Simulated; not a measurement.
# Is Zr2Nb in the C11b ordering a stable metal?, part 2 of 2

Question: is the lattice of Zr2Nb in the C11b ordering stable, and if so, what are its coupling constant and resistivity?

DFT PBE, scalar-relativistic, plane waves, PAW.

So far, highest frequency, solved or plainly interpolated (cm⁻¹): step 5 (phonons: q 2×2×2, k 6×6×6) 176. The relaxed cell has a = 3.473, c = 10.561 Å (conventional setting).

The structure was built from a prototype and need not be the compound's stable phase.

### Step 6. Phonons: q 2×2×2, k 6×6×6 (run 2) (continued)

Lowest modes at the softest wavevector of the mesh. Modes at q = (0.500, 0.500, 0.000), with each element's share of the kinetic energy (negative means imaginary):

```csv
mode,frequency (cm⁻¹),Nb %,Zr %
1,-74.0,88,12
2,-15.9,0,100
3,43.2,0,100
4,56.6,42,58
5,57.5,54,46
6,96.2,12,88
```

The modes has structure finer than the step of the table below, so its rows give means over 10 cm⁻¹, whole bins alone (the curve runs from -87.4 to 191 cm⁻¹). Peaks (cm⁻¹: height): Nb -71.6: 0.0338, 58.1: 0.0266, 89.6: 0.0243, 112.4: 0.0234, 124.7: 0.0278, 140.5: 0.0246; Zr -71.6: 0.0100, 89.6: 0.0781, 110.7: 0.0711, 138.7: 0.0542.

Phonopy on the run's constants, 17x17x11 mesh, Gaussian sigma 2.0 cm⁻¹. Modes against wavenumber; means over each step; values in 1/cm⁻¹/cell:

```csv
wavenumber (cm⁻¹),Nb,Zr
-80,0.00547,0.00178
-70,0.0263,0.00806
-60,0.0104,0.00368
-50,0.00624,0.00225
-40,0.00371,0.00164
-30,0.00232,9.8e-4
-20,0.00200,9.7e-4
-10,0.00121,0.00102
0,5.5e-4,4.9e-4
10,0.00225,0.00303
20,0.00487,0.00728
30,0.00493,0.00919
40,0.00746,0.0146
50,0.0171,0.0313
60,0.0236,0.0420
70,0.0135,0.0435
80,0.0114,0.0445
90,0.0206,0.0677
100,0.0155,0.0545
110,0.0210,0.0681
120,0.0223,0.0559
130,0.0209,0.0315
140,0.0236,0.0467
150,0.0169,0.0291
160,0.0110,0.0208
170,0.00484,0.00913
180,2.9e-4,4.7e-4
```

No LO-TO term; unit eigenvectors of the mass-weighted matrix. The modes at Γ (shares of kinetic energy by element, %):

```csv
mode,frequency (cm⁻¹),symmetry,Nb %,Zr %
1,0.0,unnamed,34,66
2,0.0,unnamed,34,66
3,0.0,unnamed,34,66
4,106.5,A2u,66,34
5,121.3,Eg,0,100
6,121.3,Eg,0,100
7,155.9,Eu,66,34
8,155.9,Eu,66,34
9,166.2,A1g,0,100
```

Displacements in mode 4 (106.5 cm⁻¹), the largest set to 1:
```
Nb1  0.00  0.00  1.00
Zr2  0.00  0.00 -0.51
Zr3  0.00  0.00 -0.51
```

Displacements in mode 7 (155.9 cm⁻¹), the largest set to 1:
```
Nb1  0.26  1.00  0.00
Zr2 -0.13 -0.51  0.00
Zr3 -0.13 -0.51  0.00
```

Among the solved wavevectors the lowest mode, translations apart, is -74 cm⁻¹, imaginary.

### Step 7. Phonons: Fermi–Dirac smearing of 0.3 eV

The phonons are repeated on the same meshes with a wide Fermi–Dirac smearing, to see whether the soft mode comes from sharp features of the Fermi surface.

input.yaml reads:

```yaml
crystal:
  lattice:
    - [3.4726949015, 0.0, 0.0]
    - [0.0, 3.4726949015, 0.0]
    - [1.7363474508, 1.7363474508, 5.2805832555]
  atoms:
    - { symbol: Nb, position: [0.0, 0.0, 0.0] }
    - { symbol: Zr, position: [0.6549102241, 0.6549102241, 0.6901795518] }
    - { symbol: Zr, position: [0.3450897759, 0.3450897759, 0.3098204482] }
kpoints:
  mp_grid: { grid: [6, 6, 6] }
hamiltonian:
  xc: pbe
scf:
  occupations: { method: fermi_dirac, width: 0.3 }
output:
  eigenvalues: true
phonons:
  method: dfpt
  qmesh: [2, 2, 2]
  temperatures: { t_max: 1000, t_step: 50 }
  qpath:
    path:
      - [[0.0, 0.0, 0.0], [0.5, 0.5, 0.5], [0.5, 0.5, 0.75], [0.5, 0.0, 0.5], [0.0, 0.0, 0.0], [0.0, 0.0, 0.5], [0.44593957, 0.0, 0.72296979]]
      - [[0.55406043, 0.0, 0.27703021], [0.0, 0.0, 0.0]]
      - [[0.5, 0.5, 0.5], [0.55406043, 0.44593957, 0.5]]
      - [[0.44593957, 0.44593957, 0.94593957], [0.0, 0.0, 0.5]]
    npoints: 10
```

Launch:

```sh
dft run input.yaml --threads 4 --pin off --max-ram 8192MiB --backend cpu --events-out ev --progress --plain --runs-dir out
```

Wall time 44 s (4 threads of Arm Neoverse V2, shared host); peak memory 0.74 GiB.

Numbers from this step:

```
zero point energy                                                              : 0.06761 eV/cell
share of imaginary modes in the plain interpolation between solved wavevectors : 0
highest frequency, solved or plainly interpolated                              : 185.3 cm⁻¹
Debye temperature (second moment)                                              : 235 K
```

Solved on the 2×2×2 mesh alone; all other wavevectors are interpolated. Phonon branches along the path, in cm⁻¹:

```csv
point,branch 1,branch 2,branch 3,branch 4,branch 5,branch 6,branch 7,branch 8,branch 9
Γ,0,0,0,138,138,156,164,164,178
halfway,62,82,99,113,124,140,148,158,170
X,78,90,96,108,130,134,146,148,156
halfway,80,92,93,113,127,129,149,151,155
P,85,85,96,120,120,125,152,152,153
halfway,75,94,100,118,127,129,143,155,161
N,60,101,106,112,120,138,151,155,164
halfway,53,55,92,109,133,142,158,159,179
Γ,0,0,0,138,138,156,164,164,178
halfway,32,32,64,111,111,151,177,178,178
M,70,70,70,70,101,138,177,185,185
halfway,54,75,90,91,119,144,163,169,180
S,48,91,117,120,126,133,146,159,162
jump to S0,48,91,117,120,126,133,146,159,162
halfway,57,63,95,108,136,137,155,158,178
Γ,0,0,0,138,138,156,164,164,178
jump to X,78,90,96,108,130,134,146,148,156
halfway,80,90,96,108,130,134,144,151,157
R,84,87,96,108,131,135,140,153,158
jump to G,84,87,96,108,131,135,140,153,158
halfway,55,87,94,97,126,148,154,155,176
M,70,70,70,70,101,138,177,185,185
```

Lowest modes at the softest wavevector of the mesh. The modes at q = (0.000, 0.500, 0.500) (shares of kinetic energy by element, %):

```csv
mode,frequency (cm⁻¹),Nb %,Zr %
1,60.5,64,36
2,101.2,0,100
3,106.0,71,29
4,111.8,0,100
5,120.4,27,73
6,138.0,73,27
```

Displacements in mode 1 (60.5 cm⁻¹), the largest set to 1, in the home cell:
```
Nb1 0.00 0.25 1.00
Zr2 0.00 0.50 0.25
Zr3 0.00 0.50 0.25
```

Displacements in mode 4 (111.8 cm⁻¹), the largest set to 1, in the home cell:
```
Nb1  0.00  0.00  0.00
Zr2  1.00  0.00  0.00
Zr3 -1.00  0.00  0.00
```

Among the solved wavevectors the lowest mode, translations apart, is 60.5 cm⁻¹, so these are real on this k mesh.

Between step 5 and this run (occupations Fermi-Dirac and smearing width 0.3 eV) the value for the highest frequency, solved or plainly interpolated moves from 176 cm⁻¹ to 185 cm⁻¹ (+5 %).

### Step 8. What came out

| Property | Result |
| --- | --- |
| phonon run of the rows without a label of their own | PBE, q 2×2×2, k 6×6×6 |
| softest mode on the q mesh | -74 cm⁻¹ at q = (0.5, 0.5, 0) |
| highest frequency, solved or plainly interpolated | 176 cm⁻¹ |

**Reading.** The lattice is dynamically unstable at this level: a mode at q = (0.5, 0.5, 0) is imaginary, 74i cm⁻¹, so no harmonic coupling constant or resistivity is defined for this structure. These meshes are coarse, and single modes of a metal can move by tens of cm⁻¹ with the k mesh. The structure was built by hand as an ordered model, and its stability against other phases was not tested.

[Logs are printed without paths, hosts, clocks, repeated set-up lines and the standing remarks that a program may print on its own settings, such as how far it seeks lower states.]

[Hosts, paths, dates, database ids (printed as entryN), source tags and the programs' standing remarks are cut or masked in the printed files.]
